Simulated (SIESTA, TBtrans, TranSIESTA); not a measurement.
# Transport through Os chain with one bond drawn out by 0.3 Å, first of a series

Aim: the trend of the conductance over a series that starts from Os chain with one bond drawn out by 0.3 Å. The current runs along the third cell vector; the first and last atoms are layers of the leads.

Program: SIESTA 5.4.2, TranSIESTA 5.4.2 and TBtrans 5.4.2. Level of theory: LDA, numerical atomic orbitals (SZP), PseudoDojo norm-conserving files converted to PSML; Green functions with half-infinite leads, in the first sound run; inputs show where later runs differ. Results are calculated unless marked as measured.

### Step 1. Set-up

The cell holds 12 atoms: 12 Os. Its edges and angles: a = 9.000 Å, b = 9.000 Å, c = 27.660 Å, α = 90.0°, β = 90.0°, γ = 90.0°. Regions: left electrode layer, 4 atoms (4 Os); scattering region, 4 atoms (4 Os); right electrode layer, 4 atoms (4 Os). Vacuum lies along a and b. The structure's axis is c.

As a file:

```xyz
12
Lattice="9.0000 0.0000 0.0000 0.0000 9.0000 0.0000 0.0000 0.0000 27.6600" Properties=species:S:1:pos:R:3
Os    4.5000    4.5000    1.1400
Os    4.5000    4.5000    3.4200
Os    4.5000    4.5000    5.7000
Os    4.5000    4.5000    7.9800
Os    4.5000    4.5000   10.2600
Os    4.5000    4.5000   12.5400
Os    4.5000    4.5000   15.1200
Os    4.5000    4.5000   17.4000
Os    4.5000    4.5000   19.6800
Os    4.5000    4.5000   21.9600
Os    4.5000    4.5000   24.2400
Os    4.5000    4.5000   26.5200
```

### Step 2. One principal layer of the lead

First the electrode alone: a periodic run of one principal layer, saved for the self-energies. Its Fermi level is the reference for all that follows.

ELEC.fdf

```
SystemLabel ELEC
NumberOfAtoms 4
NumberOfSpecies 1
%block ChemicalSpeciesLabel
  1 76 Os
%endblock ChemicalSpeciesLabel
LatticeConstant 1.0 Ang
%block LatticeVectors
  9.000000 0.000000 0.000000
  0.000000 9.000000 0.000000
  0.000000 0.000000 9.120000
%endblock LatticeVectors
AtomicCoordinatesFormat Ang
%block AtomicCoordinatesAndAtomicSpecies
  4.500000 4.500000 1.140000 1
  4.500000 4.500000 3.420000 1
  4.500000 4.500000 5.700000 1
  4.500000 4.500000 7.980000 1
%endblock AtomicCoordinatesAndAtomicSpecies
XC.Functional LDA
XC.Authors PW92
PAO.BasisSize SZP
PAO.EnergyShift 0.01 Ry
PAO.SplitNorm 0.15
Mesh.Cutoff 300 Ry
ElectronicTemperature 300 K
Spin non-polarized
MaxSCFIterations 200
SCF.MustConverge true
SCF.DM.Tolerance 0.0001
SCF.H.Tolerance 0.001 eV
SCF.Mixer.Method Pulay
SCF.Mixer.Weight 0.1
SCF.Mixer.History 10
WriteMullikenPop 1
%block kgrid.MonkhorstPack
  1 0 0 0.0
  0 1 0 0.0
  0 0 34 0.0
%endblock kgrid.MonkhorstPack
Diag.ParallelOverK true
TS.HS.Save true
TS.DE.Save true
```

The run is started by

```console
> OMP_NUM_THREADS=1 mpirun -n 4 siesta ELEC.fdf > s0.lead.out
```

What it wrote:

```text
[set-up: chosen lines alone; mixer, timer, moment and ruler lines and repeats of a warning are left out throughout]
                           *  WELCOME TO SIESTA  *
reinit: Reading from file ELEC.fdf
reinit: System Label: ELEC
Semicore shell(s) with  8 electrons included in the valence for Os
%block PAO.Basis                 # Define Basis set
# WARNING: This information might be incomplete!
Os                    5                    # Species label, number of l-shells
 n=5   0   1                         # n, l, Nzeta
   2.625
   1.000
 n=6   0   1                         # n, l, Nzeta
   6.393
   1.000
 n=5   1   1                         # n, l, Nzeta
   3.094
   1.000
 n=6   1   1                         # n, l, Nzeta
   6.393
   1.000
 n=5   2   1                         # n, l, Nzeta
   5.057
   1.000
%endblock PAO.Basis
siesta: System type = chain
initatomlists: Number of atoms, orbitals, and projectors:      4    52   128
redata: Spin configuration                          = none
redata: Mesh Cutoff                                 =   300.0000 Ry
redata: Max. number of SCF Iter                     =      200
Total number of electrons:    64.000000
siesta: k-grid: Number of k-points = 18
Attempting to read DM from file... Failed...
InitMesh: MESH = 96 x 96 x 96 = 884736
InitMesh: Mesh cutoff (required, used) =   300.000   306.235 Ry
[...]
iscf     Eharris(eV)        E_KS(eV)     FreeEng(eV)     dDmax    Ef(eV) dHmax(eV)
   scf:    1   -10982.315762   -10989.149926   -10989.170996  1.353498 -2.518749  4.053920
   scf:    2   -10989.607533   -10989.384274   -10989.406273  0.012651 -2.712312  3.319451
   scf:    3   -10990.159562   -10989.861432   -10989.883870  0.041555 -3.566203  0.238859
   scf:    4   -10989.866238   -10989.864249   -10989.886865  0.005698 -3.601009  0.110160
   scf:    5   -10989.867084   -10989.865832   -10989.888231  0.007826 -3.480493  0.061692
   scf:    6   -10989.866047   -10989.865950   -10989.888370  0.000584 -3.493651  0.030952
   scf:    7   -10989.865890   -10989.865949   -10989.888467  0.002231 -3.506776  0.002554
   scf:    8   -10989.865949   -10989.865949   -10989.888467  0.000001 -3.506782  0.002542
mix: Pulay -- inversion failed, > SVD [rank/size] 4 / 7
   scf:    9   -10989.865930   -10989.865940   -10989.888464  0.000156 -3.508944  0.005898
   scf:   10   -10989.865949   -10989.865945   -10989.888466  0.000075 -3.508559  0.005104
   scf:   11   -10989.865954   -10989.865950   -10989.888467  0.000090 -3.508180  0.004429
   scf:   12   -10989.865961   -10989.865955   -10989.888469  0.000109 -3.506872  0.001301
   scf:   13   -10989.865981   -10989.865968   -10989.888471  0.000269 -3.506359  0.000090
   scf:   14   -10989.865969   -10989.865969   -10989.888471  0.000003 -3.506389  0.000006
SCF Convergence by DM+H criterion
max |DM_out - DM_in|         :     0.0000026144
max |H_out - H_in|      (eV) :     0.0000062279
SCF cycle converged after 14 iterations
[...]
siesta: E_KS(eV) =           -10989.8660
[...]
Max    0.000000    constrained
[...]
siesta: Final energy (eV):
siesta:  Band Struct. =   -2048.974231
siesta:       Kinetic =    3097.180528
siesta:       Hartree =    8046.465390
siesta:         Edftu =       0.000000
siesta:       Eso     =       0.000000
siesta:    Ext. field =       0.000000
siesta:         Exch. =   -2040.862740
siesta:         Corr. =    -186.805336
siesta:     Bulk bias =       0.000000
siesta:   Exch.-corr. =   -2227.668076
siesta:  Ion-electron =  -19700.618892
siesta:       Ion-ion =    -205.224919
siesta:       Ekinion =       0.000000
siesta: D3 dispersion =       0.000000
siesta:         Total =  -10989.865969
siesta:         Fermi =      -3.506389
[...]
WARNING: BASIS_ENTHALPY and BASIS_HARRIS_ENTHALPY files are deprecated. They will be removed in future releases.
[...]
Mulliken Atomic Populations:
Atom #   charge [q] valence [e]  Species
     1    -0.000000   16.000000  Os
     2     0.000000   16.000000  Os
     3    -0.000000   16.000000  Os
     4     0.000000   16.000000  Os
--------------------
 Total    -0.000000
[...]
Job completed
Job completed
```

Elapsed: 2.2 s, on 4 MPI ranks of Arm Neoverse V2, shared host; peak memory 0.67 GiB.

This step gave:

| Quantity | Value |
| --- | --- |
| free energy | -10989.8885 eV |
| Fermi energy | -3.506 eV |
| orbitals | 52 |
| largest coupling past the next principal layer | 0 eV |

SIESTA lists orbital radii in bohr. The longest on the lead's atoms, 6.39 bohr, is 3.38 Å, so two such orbitals overlap up to 6.77 Å; the nearest atoms of layers two apart are 11.40 Å apart. The projectors of the pseudopotentials let the Hamiltonian reach a little farther than the overlap.

The open system couples each principal layer to its neighbours alone. The stored Hamiltonian has no element past the next layer.

### Step 3. The junction at zero bias, case stretch 0.3 Å

This step: LDA, numerical atomic orbitals (SZP), PseudoDojo norm-conserving files converted to PSML; open system by non-equilibrium Green functions (TranSIESTA 5.4.2).

Now the junction itself. A periodic cycle gives a start, then the density is found from Green functions with open boundaries, summed on a complex contour that starts below the deepest valence shell.

DEV.fdf

```
SystemLabel DEV
NumberOfAtoms 12
NumberOfSpecies 1
%block ChemicalSpeciesLabel
  1 76 Os
%endblock ChemicalSpeciesLabel
LatticeConstant 1.0 Ang
%block LatticeVectors
  9.000000 0.000000 0.000000
  0.000000 9.000000 0.000000
  0.000000 0.000000 27.660000
%endblock LatticeVectors
AtomicCoordinatesFormat Ang
%block AtomicCoordinatesAndAtomicSpecies
  4.500000 4.500000 1.140000 1
  4.500000 4.500000 3.420000 1
  4.500000 4.500000 5.700000 1
  4.500000 4.500000 7.980000 1
  4.500000 4.500000 10.260000 1
  4.500000 4.500000 12.540000 1
  4.500000 4.500000 15.120000 1
  4.500000 4.500000 17.400000 1
  4.500000 4.500000 19.680000 1
  4.500000 4.500000 21.960000 1
  4.500000 4.500000 24.240000 1
  4.500000 4.500000 26.520000 1
%endblock AtomicCoordinatesAndAtomicSpecies
XC.Functional LDA
XC.Authors PW92
PAO.BasisSize SZP
PAO.EnergyShift 0.01 Ry
PAO.SplitNorm 0.15
Mesh.Cutoff 300 Ry
ElectronicTemperature 300 K
Spin non-polarized
MaxSCFIterations 200
SCF.MustConverge true
SCF.DM.Tolerance 0.002
SCF.H.Tolerance 0.03 eV
TS.SCF.DM.Tolerance 0.0001
TS.SCF.H.Tolerance 2.205e-04 Ry
SCF.Mixer.Method Pulay
SCF.Mixer.Weight 0.1
SCF.Mixer.History 10
WriteMullikenPop 1
%block kgrid.MonkhorstPack
  1 0 0 0.0
  0 1 0 0.0
  0 0 6 0.0
%endblock kgrid.MonkhorstPack
%block TS.Elecs
  Left
  Right
%endblock TS.Elecs
%block TS.Elec.Left
  HS ELEC.TSHS
  DM-init bulk
  chemical-potential Left
  semi-inf-direction -A3
  electrode-position 1
  bulk true
  Eta 0.0001 eV
  Out-of-core true
  tbt.Out-of-core false
%endblock TS.Elec.Left
%block TS.Elec.Right
  HS ELEC.TSHS
  DM-init bulk
  chemical-potential Right
  semi-inf-direction +A3
  electrode-position end -1
  bulk true
  Eta 0.0001 eV
  Out-of-core true
  tbt.Out-of-core false
%endblock TS.Elec.Right
%block TS.ChemPots
  Left
  Right
%endblock TS.ChemPots
%block TS.ChemPot.Left
  mu V/2
  contour.eq
    begin
      C-Left
      T-Left
    end
%endblock TS.ChemPot.Left
%block TS.Contour.C-Left
  part circle
  from -110.0 eV + V/2 to -10 kT + V/2
  points 40
  method g-legendre
%endblock TS.Contour.C-Left
%block TS.Contour.T-Left
  part tail
  from prev to inf
  points 10
  method g-fermi
%endblock TS.Contour.T-Left
%block TS.ChemPot.Right
  mu -V/2
  contour.eq
    begin
      C-Right
      T-Right
    end
%endblock TS.ChemPot.Right
%block TS.Contour.C-Right
  part circle
  from -110.0 eV - V/2 to -10 kT - V/2
  points 40
  method g-legendre
%endblock TS.Contour.C-Right
%block TS.Contour.T-Right
  part tail
  from prev to inf
  points 10
  method g-fermi
%endblock TS.Contour.T-Right
TS.Elecs.Neglect.Principal true
TS.Contours.Eq.Pole 2.5 eV
%block TS.Contours.nEq
  neq
%endblock TS.Contours.nEq
%block TS.Contour.nEq.neq
  part line
  from -|V|/2 - 5 kT to |V|/2 + 5 kT
  delta 0.02 eV
  method mid-rule
%endblock TS.Contour.nEq.neq
SaveElectrostaticPotential true
DM.UseSaveDM true
SolutionMethod transiesta
TS.Voltage 0 eV
TS.SCF.dQ.Converge false
TS.Contours.nEq.Eta 0.005 eV
```

The run is started by

```console
> OMP_NUM_THREADS=1 mpirun -n 4 siesta DEV.fdf > s0.scf0.out
```

What it wrote:

```text
[set-up: chosen lines alone; mixer, timer, moment and ruler lines and repeats of a warning are left out throughout]
                           *  WELCOME TO SIESTA  *
reinit: Reading from file DEV.fdf
reinit: System Label: DEV
Semicore shell(s) with  8 electrons included in the valence for Os
# WARNING: This information might be incomplete!
siesta: System type = chain
initatomlists: Number of atoms, orbitals, and projectors:     12   156   384
redata: Spin configuration                          = none
redata: Mesh Cutoff                                 =   300.0000 Ry
redata: Max. number of SCF Iter                     =      200
Total number of electrons:   192.000000
siesta: k-grid: Number of k-points = 4
ts: Voltage                                         =    0.0000 Volts
ts: Electronic temperature                          =  300.000000 K
ts: Solution method                                 =    BTD
ts:           >> Electrodes <<
ts: >> Left
ts:   Semi-infinite direction for electrode         = negative wrt. E3
ts:   Chemical shift                                =    0.000000 eV
ts:   Electronic temperature                        =  300.000000 K
ts:   Bulk H, S in electrode region                 =    T
ts: >> Right
ts:   Semi-infinite direction for electrode         = positive wrt. E3
ts:   Chemical shift                                =    0.000000 eV
ts:   Electronic temperature                        =  300.000000 K
ts:   Bulk H, S in electrode region                 =    T
ts:            >> Residual contour <<
ts:    Number of poles                              =   16
ts:          >> Equilibrium contour <<
 Left principal cell is perfect!
 Right principal cell is perfect!
Attempting to read DM, EDM from TSDE file... Failed...
Attempting to read DM from file... Failed...
transiesta: Initialization run using siesta
InitMesh: MESH = 96 x 96 x 300 = 2764800
InitMesh: Mesh cutoff (required, used) =   300.000   314.456 Ry
[...]
iscf     Eharris(eV)        E_KS(eV)     FreeEng(eV)     dDmax    Ef(eV) dHmax(eV)
   scf:    1   -32947.516171   -32965.616335   -32965.675082  1.364702 -2.526567  7.140178
   scf:    2   -32950.111364   -32962.508377   -32962.572361  0.294489 -2.722506  9.832501
   scf:    3   -32961.958325   -32965.839993   -32965.910838  0.216823 -2.805754  4.662543
   scf:    4   -32930.560370   -32957.563699   -32957.637198  0.168556 -2.808329 19.509586
   scf:    5   -32960.451943   -32960.955185   -32961.036226  0.152831 -3.293649 12.800428
   scf:    6   -32967.987969   -32968.122128   -32968.208036  0.135589 -3.565498  2.759028
   scf:    7   -32968.466718   -32968.579375   -32968.660472  0.058409 -3.636860  0.876592
   scf:    8   -32968.612196   -32968.628310   -32968.710153  0.021269 -3.639238  0.337240
   scf:    9   -32968.306251   -32968.528532   -32968.610740  0.022096 -3.588312  1.570343
   scf:   10   -32968.506845   -32968.624680   -32968.705734  0.032085 -3.561924  0.620277
   scf:   11   -32968.563831   -32968.625403   -32968.707639  0.013062 -3.569200  0.621230
   scf:   12   -32968.642555   -32968.642489   -32968.724366  0.008623 -3.559524  0.023267
   scf:   13   -32968.642389   -32968.642468   -32968.724363  0.000685 -3.558111  0.032462
   scf:   14   -32968.642476   -32968.642479   -32968.724379  0.000266 -3.558278  0.028837
SCF Convergence by DM+H criterion
max |DM_out - DM_in|         :     0.0002655356
max |H_out - H_in|      (eV) :     0.0288374390
SCF cycle converged after 14 iterations
[...]
*  WELCOME TO TRANSIESTA  *
[...]
transiesta: Initializing bulk DM in electrodes.
[...]
transiesta: Charge distribution, target =    192.00000
Total charge                  [Q]  :    192.01226
Device                        [D]  :     62.86925
Left                          [E1] :    62.91036
Left                 / device [C1] :     1.11633
Right                         [E2] :    62.91036
Right                / device [C2] :     1.11632
Other                         [O]  :      1.08964
Excess charge                [dQ]  :  1.22560E-02
ts-q:         D        E1        C1        E2        C2         dQ
ts-q:    63.084    62.910     1.115    62.910     1.119  0.228E+00
[...]
iscf     Eharris(eV)        E_KS(eV)     FreeEng(eV)     dDmax    Ef(eV) dHmax(eV)
ts-scf:    1   -40344.498167   -40344.737211   -40344.737211  0.033198 -3.558278  2.375806
ts-q:    60.931    62.910     1.092    62.910     1.078 -0.199E+01
ts-scf:    2   -40280.364731   -40324.459860   -40324.459860  0.309352 -3.558278 20.948305
ts-q:    62.869    62.910     1.119    62.910     1.112  0.108E-01
ts-scf:    3   -40352.848226   -40343.997253   -40343.997253  0.252155 -3.558278  1.344715
ts-q:    62.842    62.910     1.115    62.910     1.116 -0.166E-01
ts-scf:    4   -40343.959401   -40344.037698   -40344.037698  0.034243 -3.558278  0.312672
ts-q:    62.845    62.910     1.116    62.910     1.116 -0.125E-01
ts-scf:    5   -40344.134526   -40344.086009   -40344.086009  0.002022 -3.558278  0.248846
ts-q:    62.889    62.910     1.117    62.910     1.118  0.341E-01
ts-scf:    6   -40344.888517   -40344.489919   -40344.489919  0.005166 -3.558278  0.221851
ts-q:    62.881    62.910     1.118    62.910     1.118  0.276E-01
ts-scf:    7   -40344.754588   -40344.622595   -40344.622595  0.003226 -3.558278  0.174076
ts-q:    62.848    62.910     1.119    62.910     1.118 -0.572E-02
ts-scf:    8   -40344.505589   -40344.567659   -40344.567659  0.005718 -3.558278  0.199145
ts-q:    62.872    62.910     1.118    62.910     1.118  0.182E-01
ts-scf:    9   -40344.750161   -40344.659372   -40344.659372  0.004152 -3.558278  0.092907
ts-q:    62.861    62.910     1.118    62.910     1.118  0.706E-02
ts-scf:   10   -40344.543298   -40344.601922   -40344.601922  0.001259 -3.558278  0.049733
ts-q:    62.868    62.910     1.118    62.910     1.118  0.140E-01
ts-scf:   11   -40344.643131   -40344.622383   -40344.622383  0.001286 -3.558278  0.029959
ts-q:    62.863    62.910     1.118    62.910     1.118  0.859E-02
ts-scf:   12   -40344.585972   -40344.604411   -40344.604411  0.000791 -3.558278  0.024084
ts-q:    62.864    62.910     1.118    62.910     1.118  0.100E-01
ts-scf:   13   -40344.609341   -40344.606832   -40344.606832  0.000300 -3.558278  0.006506
ts-q:    62.865    62.910     1.118    62.910     1.118  0.107E-01
ts-scf:   14   -40344.610112   -40344.608449   -40344.608449  0.000080 -3.558278  0.000103
SCF Convergence by DM+H criterion
max |DM_out - DM_in|         :     0.0000796771
max |H_out - H_in|      (eV) :     0.0001026903
     Q(TS) - Q(dev)          :     0.0106987758
SCF cycle converged after 14 iterations
[...]
siesta: E_KS(eV) =           -32968.4403
[...]
Max    0.925279    constrained
[...]
Max    0.925279    constrained
[...]
transiesta: Charge distribution, target =    192.00000
Total charge                  [Q]  :    192.01070
Device                        [D]  :     62.86467
Left                          [E1] :    62.91036
Left                 / device [C1] :     1.11784
Right                         [E2] :    62.91036
Right                / device [C2] :     1.11784
Other                         [O]  :      1.08964
Excess charge                [dQ]  :  1.06988E-02
[...]
siesta: Final energy (eV):
siesta:  Band Struct. =   -6149.712817
siesta:       Kinetic =    9286.518123
siesta:       Hartree =   23968.681731
siesta:         Edftu =       0.000000
siesta:       Eso     =       0.000000
siesta:    Ext. field =       0.000000
siesta:         Exch. =   -6120.454207
siesta:         Corr. =    -560.286143
siesta:     Bulk bias =       0.000000
siesta:   Exch.-corr. =   -6680.740350
siesta:  Ion-electron =  -58761.049092
siesta:       Ion-ion =    -781.850678
siesta:       Ekinion =       0.000000
siesta: D3 dispersion =       0.000000
siesta:         Total =  -32968.440266
ts:         E-dN  =       0.000000
ts:     Band Stru =   -2050.426773
ts:       Kinetic =    3102.668283
ts:      Ion-elec =  -59953.367435
ts:         Total =  -40344.608449
siesta:         Fermi =      -3.558278
siesta: Atomic forces (eV/Ang):
siesta:      1    0.000000   -0.000000    0.014798
siesta:      2   -0.000000    0.000000    0.010405
siesta:      3    0.000000   -0.000000   -0.049308
siesta:      4   -0.000000    0.000000    0.261219
siesta:      5   -0.000000    0.000000    0.925279
siesta:      6    0.000000    0.000000    0.476325
siesta:      7   -0.000000    0.000000   -0.476321
siesta:      8    0.000000    0.000000   -0.925266
siesta:      9    0.000000   -0.000000   -0.261234
siesta:     10   -0.000000   -0.000000    0.049307
siesta:     11    0.000000   -0.000000   -0.010405
siesta:     12   -0.000000   -0.000000   -0.014799
siesta: ----------------------------------------
siesta:    Tot    0.000000    0.000000    0.000000
[...]
WARNING: BASIS_ENTHALPY and BASIS_HARRIS_ENTHALPY files are deprecated. They will be removed in future releases.
[...]
Mulliken Atomic Populations:
Atom #   charge [q] valence [e]  Species
     1    -0.000000   16.000000  Os
     2     0.000000   16.000000  Os
     3    -0.000021   16.000021  Os
     4    -0.014076   16.014076  Os
     5    -0.045683   16.045683  Os
     6     0.054430   15.945570  Os
     7     0.054431   15.945569  Os
     8    -0.045683   16.045683  Os
     9    -0.014076   16.014076  Os
    10    -0.000021   16.000021  Os
    11    -0.000000   16.000000  Os
    12     0.000000   16.000000  Os
--------------------
 Total    -0.010699
[...]
dhscf: Vacuum level (max, mean) =    0.007925   -0.025686 eV
[...]
Job completed
Job completed
```

Wall time 9.3 s (4 MPI ranks); peak memory 0.99 GiB.

Numbers from this step:

* orbitals: 156
* excess charge of the open region: 0.0107 e

The open region is not held to a fixed charge; it ends 0.011 electron over neutrality, which is small.

[end of part 1 of 5]

[Logs are printed without paths, hosts, clocks, repeated set-up lines and the standing remarks that a program may print on its own settings, such as how far it seeks lower states.]

[Hosts, paths, dates, database ids (printed as entryN), source tags and the programs' standing remarks are cut or masked in the printed files.]

[The hand estimate by Mott's formula is printed only where it lies within 25 % of the full integral.]
